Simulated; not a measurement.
# Alpha-In2S3 ferroelectric layer monolayer in a perpendicular field

What dipole does a perpendicular field induce in the alpha-In2S3 ferroelectric layer monolayer, and does the gap follow? A positive field points along +c.

Calculated with an electronic-structure code; plane-wave DFT, PBE-D3(BJ), built-in PAW (set soft_1); PAW set soft_1.

Most raw output is cut from this account.

### 1. Set-up

The cell holds 5 atoms: 3 S and 2 In. Its edges and angles: a = 3.940 Å, b = 3.940 Å, c = 44.225 Å, α = 90.0°, β = 90.0°, γ = 120.0°. Vacuum lies along c.

As a file:

```cif
data_structure
_symmetry_space_group_name_H-M 'P 1'
_symmetry_Int_Tables_number 1
_cell_length_a 3.9400
_cell_length_b 3.9400
_cell_length_c 44.2251
_cell_angle_alpha 90.000
_cell_angle_beta 90.000
_cell_angle_gamma 120.000
_cell_volume 594.55
loop_
_atom_site_label
_atom_site_type_symbol
_atom_site_fract_x
_atom_site_fract_y
_atom_site_fract_z
_atom_site_occupancy
S1 S 0.00000 0.00000 0.42510 1
In2 In 0.33333 0.66667 0.45310 1
S3 S 0.33333 0.66667 0.50895 1
In4 In 0.66667 0.33333 0.54664 1
S5 S 0.00000 0.00000 0.57490 1
```

### 2. Relaxation

The starting cell is a guess, so the in-plane lattice and the atoms are relaxed first, with the slab cut off from its images along the normal.

input.yaml reads:

```yaml
crystal:
  lattice:
    - [3.94, 0.0, 0.0]
    - [-1.97, 3.4121400909, 0.0]
    - [0.0, 0.0, 44.2250659216]
  atoms:
    - { symbol: S, position: [0.0, 0.0, 0.4250982923] }
    - { symbol: In, position: [0.3333333333, 0.6666666667, 0.4530998919] }
    - { symbol: S, position: [0.3333333333, 0.6666666667, 0.5089505718] }
    - { symbol: In, position: [0.6666666667, 0.3333333333, 0.5466371936] }
    - { symbol: S, position: [0.0, 0.0, 0.5749017077] }
  periodic: [true, true, false]
kpoints:
  mp_grid: { grid: [12, 12, 1] }
hamiltonian:
  xc: pbe
  dispersion: d3bj
  pseudopotentials: { kind: paw, paw: { folder: soft_1 } }
scf:
  occupations: { method: fermi_dirac, width: 0.05 }
  convergence: { dr2_threshold: 1.0e-09 }
relax:
  f_tol: 0.004
  max_steps: 90
  cell: {}
output:
  write_potential: true
  write_density: true
  volumetric_format: npy
```

The run is started by

```console
dft run input.yaml --threads 2 --pin off --max-ram 3072MiB --backend cpu --events-out ev --progress --plain --runs-dir out
```

Elapsed: 92 s, on 2 threads of Arm Neoverse V2, shared host; peak memory 0.77 GiB.

Relaxation path:

```csv
step,energy less that of the first step (eV),largest force component (eV/Å),volume (Å³)
1,0.0000,0.7129,594.55
2,-0.0962,0.3583,584.98
3,-0.1139,0.1274,580.75
4,-0.1153,0.0464,578.43
5,-0.1156,0.0034,577.11
6*,-0.1151,0.0033,577.11
```

Relaxation steps marked * repeat the geometry before them on a plane-wave basis chosen anew for their cell, so energy and pressure can jump there.

Forces are held to the 6 operations that the run works with; a distortion that breaks them can't arise in this run.

```csv
cell as run,before,after,change
a (Å),3.940,3.882,-1.5 %
b (Å),3.940,3.882,-1.5 %
```

The atoms that moved most (Å, along periodic axes as changes of fractional coordinates times the final cell, across vacuum about the mean position):

```csv
atom,dx,dy,dz,length
S1,0.000,0.000,0.132,0.132
S5,0.000,0.000,-0.100,0.100
In4,0.000,0.000,-0.068,0.068
In2,0.000,0.000,0.055,0.055
S3,0.000,0.000,-0.020,0.020
```

Final coordinates:

```cif
data_structure
_symmetry_space_group_name_H-M 'P 1'
_symmetry_Int_Tables_number 1
_cell_length_a 3.8818
_cell_length_b 3.8818
_cell_length_c 44.2251
_cell_angle_alpha 90.000
_cell_angle_beta 90.000
_cell_angle_gamma 120.000
_cell_volume 577.11
loop_
_atom_site_label
_atom_site_type_symbol
_atom_site_fract_x
_atom_site_fract_y
_atom_site_fract_z
_atom_site_occupancy
S1 S 0.00000 0.00000 0.42809 1
In2 In 0.33333 0.66667 0.45435 1
S3 S 0.33333 0.66667 0.50850 1
In4 In 0.66667 0.33333 0.54510 1
S5 S 0.00000 0.00000 0.57265 1
```

The lattice constant a goes from 3.940 to 3.882 Å.

### 3. Single point, field 0

A sawtooth potential applies the field, turning back in the middle of the vacuum. With the dipole correction the typed value is the field outside the slab. The induced dipole is small, so the SCF threshold is tight.

The cell differs from the one that the last finished run ended in (c 44.225 → 24.393 Å).

input.yaml reads:

```yaml
crystal:
  lattice:
    - [3.8817803132, 0.0, 0.0]
    - [-1.9408901566, 3.3617203631, 0.0]
    - [0.0, 0.0, 24.3934148858]
  atoms:
    - { symbol: S, position: [0.0, 0.0, 0.3689520324] }
    - { symbol: In, position: [0.3333333333, 0.6666666667, 0.4165682511] }
    - { symbol: S, position: [0.3333333333, 0.6666666667, 0.514749057] }
    - { symbol: In, position: [0.6666666667, 0.3333333333, 0.5810948627] }
    - { symbol: S, position: [0.0, 0.0, 0.6310479676] }
kpoints:
  mp_grid: { grid: [12, 12, 1] }
  band_path:
    path: [[0, 0, 0], [0.5, 0, 0], [0.33333333, 0.33333333, 0], [0, 0, 0]]
    npoints: 16
hamiltonian:
  xc: pbe
  dispersion: d3bj
  pseudopotentials: { kind: paw, paw: { folder: soft_1 } }
scf:
  occupations: { method: fermi_dirac, width: 0.02585 }
  convergence: { dr2_threshold: 1.0e-10 }
efield:
  axis: 3
  dipole_correction: true
  ramp_position: 0.97
  ramp_width: 0.06
  amplitude: 0
output:
  dos: { projected: true, e_range: [-6, 5] }
  write_potential: true
  write_density: true
  volumetric_format: npy
  elf: true
```

It took 18 s on 2 threads; peak memory 0.58 GiB; 36 s of CPU time.

This step gave:

| Item | Value |
| --- | --- |
| gap on the k-mesh | 1.228 eV |
| dipole along the normal | -0.1062 e·Å |
| gap along the path | 1.227 eV |
| smallest direct gap along the path | 1.269 eV |
| step between the vacuum levels | 1.472 eV |
| ionisation energy, upper face | 7.035 eV |
| electron affinity, upper face | 5.808 eV |
| ionisation energy, lower face | 5.563 eV |
| gap, the smaller of path and mesh | 1.227 eV |

Running mean over a fixed 2.6 Å (it still follows the layers) of the planar mean; the ramp of the sawtooth is left out. Electron's electrostatic potential energy less the Fermi level against z:

z (Å), electron's electrostatic potential energy less the Fermi level (eV) and a bar from the least value:
```
        3       4.92 ##########################
        4       4.92 ##########################
        5       4.92 ##########################
        6       4.89 ##########################
        7       4.41 #########################
        8       0.74 ################
        9      -4.37 ####
       10      -6.07 
       11      -2.97 #######
       12      -1.31 ###########
       13      -3.42 ######
       14      -5.22 ##
       15      -4.45 ####
       16       0.31 ###############
       17       4.85 ##########################
       18       6.31 ##############################
       19       6.39 ##############################
       20       6.39 ##############################
       21       6.39 ##############################
```

The density of states has structure finer than the step of the table below, so its rows give means over 0.2 eV, whole bins alone (the curve runs from -6 to 2.57 eV). Peaks (eV: height): -5.94: 12.6, -4.02: 14.2, -3.44: 7.54, -2.86: 7.57, -1.20: 10.5, -0.90: 15.6, 2.35: 6.54.

Density of states against energy, zero at the Fermi level of the run, which the smearing sets inside the gap; means over each step:

```csv
energy (eV),density of states (states/eV a cell)
-5.8,0.00593
-5.6,2.84
-5.4,1.59
-5.2,1.07
-5.0,0.800
-4.8,0.679
-4.6,0.681
-4.4,1.15
-4.2,1.39
-4.0,7.46
-3.8,3.32
-3.6,2.94
-3.4,4.68
-3.2,3.64
-3.0,2.83
-2.8,4.77
-2.6,4.81
-2.4,4.64
-2.2,3.17
-2.0,2.58
-1.8,2.64
-1.6,2.74
-1.4,2.98
-1.2,5.26
-1.0,3.80
-0.8,6.55
-0.6,0.664
-0.4,0
-0.2,0
0.0,0
0.2,0
0.4,0
0.6,0.0317
0.8,0.188
1.0,0.237
1.2,0.293
1.4,0.540
1.6,2.00
1.8,2.60
2.0,2.93
2.2,4.51
2.4,3.42
```

Projected DOS per atom over height of the atomic layer and energy from the Fermi level. Layers: S In S In S from below.

Values in states/eV, 22 rows by 5 columns, each cell a mean:
```
0.61 1.04 0.46 0.84 0.50
0.67 0.98 0.36 0.43 0.31
0.48 0.71 0.16 0.18 0.15
0.10 0.12 0.03 0.01 0.03
0.05 0.07 0.01 0.01 0.02
0.00 0.00 0.00 0.00 0.00
0.00 0.00 0.00 0.00 0.00
0.00 0.00 0.00 0.00 0.00
0.09 0.06 1.83 0.12 2.77
0.14 0.09 1.16 0.17 2.42
0.22 0.07 0.99 0.22 1.31
0.31 0.06 1.04 0.26 0.92
1.10 0.11 1.41 0.44 0.94
2.17 0.26 0.99 0.43 0.75
1.80 0.38 0.43 0.24 0.41
1.55 0.48 0.82 0.37 0.53
1.66 0.76 1.41 0.56 0.57
0.70 0.34 0.39 0.23 0.22
0.23 0.10 0.12 0.14 0.13
0.12 0.06 0.19 0.26 0.22
0.12 0.10 0.48 0.86 0.60
0.35 0.43 0.46 0.29 0.20
```
Columns: height of the atomic layer (Å) from 9 to 15.4 (not evenly spaced); rows upwards: energy from the Fermi level (eV) from -5.96 to 2.5.

Electronic bands along the path, in eV, zero at the Fermi level of the run, which the smearing sets inside the gap:

```csv
point,band 19,band 20,band 21,band 22,band 23,band 24,band 25,band 26
Γ,-1.07,-1.07,-0.69,-0.69,0.58,2.13,3.62,4.51
halfway,-2.02,-1.82,-1.19,-0.68,1.71,2.54,3.30,4.72
M,-2.59,-2.35,-1.16,-0.80,1.45,1.90,2.69,4.67
halfway,-2.75,-2.52,-1.59,-0.90,2.05,2.21,3.36,4.71
K,-2.80,-2.72,-2.04,-0.86,2.23,2.42,3.81,4.67
halfway,-2.68,-1.58,-1.26,-1.00,2.03,2.72,3.66,4.32
Γ,-1.07,-1.07,-0.69,-0.69,0.58,2.13,3.62,4.51
```

ELF in the ca plane at fractional y = 0.667, with atoms of In and S within 0.2 Å of it. It is the smooth field of the valence electrons, not physical close to the nuclei.

Ten even steps from '0' (0.00) to '9' (0.88), each cell a mean:
```
00000000000000002467776531001222211236787642
00000000000000012567887531000000111236888642
00000000000000002457776421111333211236777532
00000000000000000134553222225788731124554310
00000000000000000001222222247999962111111000
00000000000000000000122001248744883000000000
00000000000000000000121000248600684000000000
00000000000000000000122101248856883000000000
00000000000000000012222222247999962112221100
00000000000000001235554222224788621234555321
```
Columns run along c (16.0 Å, from fractional 0.06 to 0.72 of the cell), rows up along a (3.9 Å). Atoms in or near the plane, at fractional coordinates: In at (0.42, 0.33), S at (0.51, 0.33).

Valence density in the ca plane at fractional y = 0.667, with atoms of In and S within 0.2 Å of it. It is the smooth field of the valence electrons, not physical close to the nuclei.

Ten steps, logarithmic in the rise over the least value, from '0' (0.00 × 1e0 e/Å³) to '9' (9.58 × 1e0 e/Å³), each cell a mean:
```
00000000000000000012232211000111112233322100
00000000000000000012232211000001112333332100
00000000000000000011222211000111112233322100
00000000000000000001222332112233222222211000
00000000000000000000124565323455432111100000
00000000000000000000136898534555532100000000
00000000000000000000137999644533542100000000
00000000000000000000126887534555532100000000
00000000000000000001123554323444421111110000
00000000000000000001222222111223222222221000
```
Columns run along c (16.0 Å, from fractional 0.06 to 0.72 of the cell), rows up along a (3.9 Å). Atoms in or near the plane, at fractional coordinates: In at (0.42, 0.33), S at (0.51, 0.33).

Electrostatic potential energy in the ca plane at fractional y = 0.667, with atoms of In and S within 0.2 Å of it. With pseudopotentials it is smooth inside the atoms' cores, unlike the true potential.

Ten even steps from '0' (-38 eV) to '9' (5 eV), each cell a mean:
```
99999999999999999999888888999999987778889999
99999999999999999999888899999999987778889999
99999999999999999999888888999999988788899999
99999999999999999999988767899988888888999999
99999999999999999999885213688633688999999999
99999999999999999999861000376100178999999999
99999999999999999999860000265010068999999999
99999999999999999999862000376200278999999999
99999999999999999999886323688755788999999999
99999999999999999999988777899988888888999999
```
Columns run along c (16.0 Å, from fractional 0.06 to 0.72 of the cell; values clipped at the 3rd and 97th percentile), rows up along a (3.9 Å). Atoms in or near the plane, at fractional coordinates: In at (0.42, 0.33), S at (0.51, 0.33).

The gap is 1.23 eV, with the valence edge 7.03 eV and the conduction edge 5.81 eV under the upper vacuum level.

### 4. Atoms held, field 0.1 V/Å

input.yaml: that of step 3 with these lines changed.

```diff
@@ -26,7 +26,6 @@
   dipole_correction: true
-  ramp_position: 0.97
-  ramp_width: 0.06
-  amplitude: 0
+  ramp_position: 0.9488
+  ramp_width: 0.1025
+  amplitude: 0.1
 output:
-  dos: { projected: true, e_range: [-6, 5] }
   write_potential: true
@@ -34,2 +33 @@
   volumetric_format: npy
-  elf: true
```

Wall time 18 s (2 threads); peak memory 0.52 GiB.

The dipole is -0.0498 e·Å, 0.0563 e·Å from its value without field, and the gap 1.187 eV.

### 5. Atoms held, field -0.1 V/Å

input.yaml: that of step 4 with these lines changed.

```diff
@@ -28,3 +28,3 @@
   ramp_width: 0.1025
-  amplitude: 0.1
+  amplitude: -0.1
 output:
```

Elapsed: 18 s, on 2 threads; peak memory 0.52 GiB; 36 s of CPU time.

The dipole is -0.162 e·Å, -0.0563 e·Å from its value without field, and the gap 1.265 eV.

### 6. Response, atoms held

This step: plane-wave DFT, PBE-D3(BJ), built-in PAW (set soft_1); response to a field along the normal, atoms held; PAW set soft_1.

The dipoles give the slope, and the difference of two potentials shows where the field is screened.

This step gave:

* equivalent conductor thickness p/(ε₀AE): 7.809 Å
* distance between the outer atoms: 6.393 Å

Table of dipole of the cell by applied field:

```csv
applied field (V/Å),dipole of the cell (e·Å)
-0.1000,-0.162
0.0000,-0.106
0.1000,-0.0498
```

Local field over the applied field, running mean. From the potentials at -0.1 and 0.1 V/Å; running mean over 2.5 Å. The local field over applied field by z:

```csv
z (Å),local field over applied field
4.5,0.999
5.0,0.997
5.5,0.992
6.0,0.975
6.5,0.932
7.0,0.837
7.5,0.689
8.0,0.517
8.5,0.343
9.0,0.201
9.5,0.131
10.0,0.120
10.5,0.119
11.0,0.122
11.5,0.113
12.0,0.0826
12.5,0.0706
13.0,0.0762
13.5,0.0744
14.0,0.0806
14.5,0.102
15.0,0.135
15.5,0.227
16.0,0.380
16.5,0.557
17.0,0.726
17.5,0.865
18.0,0.946
18.5,0.981
19.0,0.994
19.5,0.998
20.0,0.999
```

Electrons, planar mean, per unit field. Induced electron density against z:

```csv
z (Å),induced electron density (e/Å³ per V/Å)
4.5,3.1e-6
5.0,1.1e-5
5.5,3.5e-5
6.0,1.1e-4
6.5,3.3e-4
7.0,9.0e-4
7.5,0.00213
8.0,0.00350
8.5,0.00239
9.0,8.9e-4
9.5,4.1e-4
10.0,-0.00100
10.5,-0.00112
11.0,8.1e-4
11.5,9.4e-4
12.0,1.9e-5
12.5,9.5e-4
13.0,-0.00114
13.5,-9.6e-4
14.0,8.6e-4
14.5,6.8e-4
15.0,-6.2e-4
15.5,-1.0e-3
16.0,-0.00293
16.5,-0.00330
17.0,-0.00179
17.5,-7.2e-4
18.0,-2.6e-4
18.5,-8.4e-5
19.0,-2.5e-5
19.5,-7.3e-6
20.0,-2.1e-6
```

The smaller of the gaps on the path and on the k-mesh, counted as 0 under 0.03 eV. Table of gap by applied field:

```csv
applied field (V/Å),gap (eV)
-0.1000,1.26
0.0000,1.23
0.1000,1.19
```

By hand: between -0.1 and 0.1 V/Å the dipole changes by 0.1126 e·Å, a slope of 0.5632 e·Å²/V. A perfect conductor of thickness t has p = ε₀AEt, so t = 180.95 × 0.5632 / 13.049 = 7.81 Å (e/ε₀ = 180.95 V·Å, A in Å²).

The induced dipole is that of a conductor 7.81 Å thick.

### 7. Outcome

- gap without field: 1.23 eV
- ionisation energy, upper face: 7.03 eV
- electron affinity, upper face: 5.81 eV
- step between the vacuum levels: 1.47 eV
- equivalent conductor thickness, atoms held: 7.81 Å

The induced dipole equals that of a perfect conductor 7.81 Å thick, while the outer atoms lie 6.39 Å apart; an out-of-plane ε follows only once a thickness t is chosen, by 1 − 1/ε = 7.81 Å / t. The two faces differ: the vacuum level above lies 1.47 eV higher than the one below. The gap goes from 1.23 eV to 1.26 eV at -0.1 V/Å. Semilocal functionals give gaps that are too small, and excitons are not included. Spin-orbit coupling is left out, which matters for the bands of elements this heavy.

[Logs are printed without paths, hosts, clocks, repeated set-up lines and the standing remarks that a program may print on its own settings, such as how far it seeks lower states.]

[Hosts, paths, dates, database ids (printed as entryN), source tags and the programs' standing remarks are cut or masked in the printed files.]

[Maps of the electrostatic potential energy from the program leave out the sawtooth potential of an applied field or a dipole correction, so their vacuum need not be flat; planar profiles and work functions include it.]

[The density of states shown here was stored with 400 of the rows of the run's finer table, so its peaks can read low, often by over a quarter, or be missed, and its means over a window can be off by a tenth or more.]
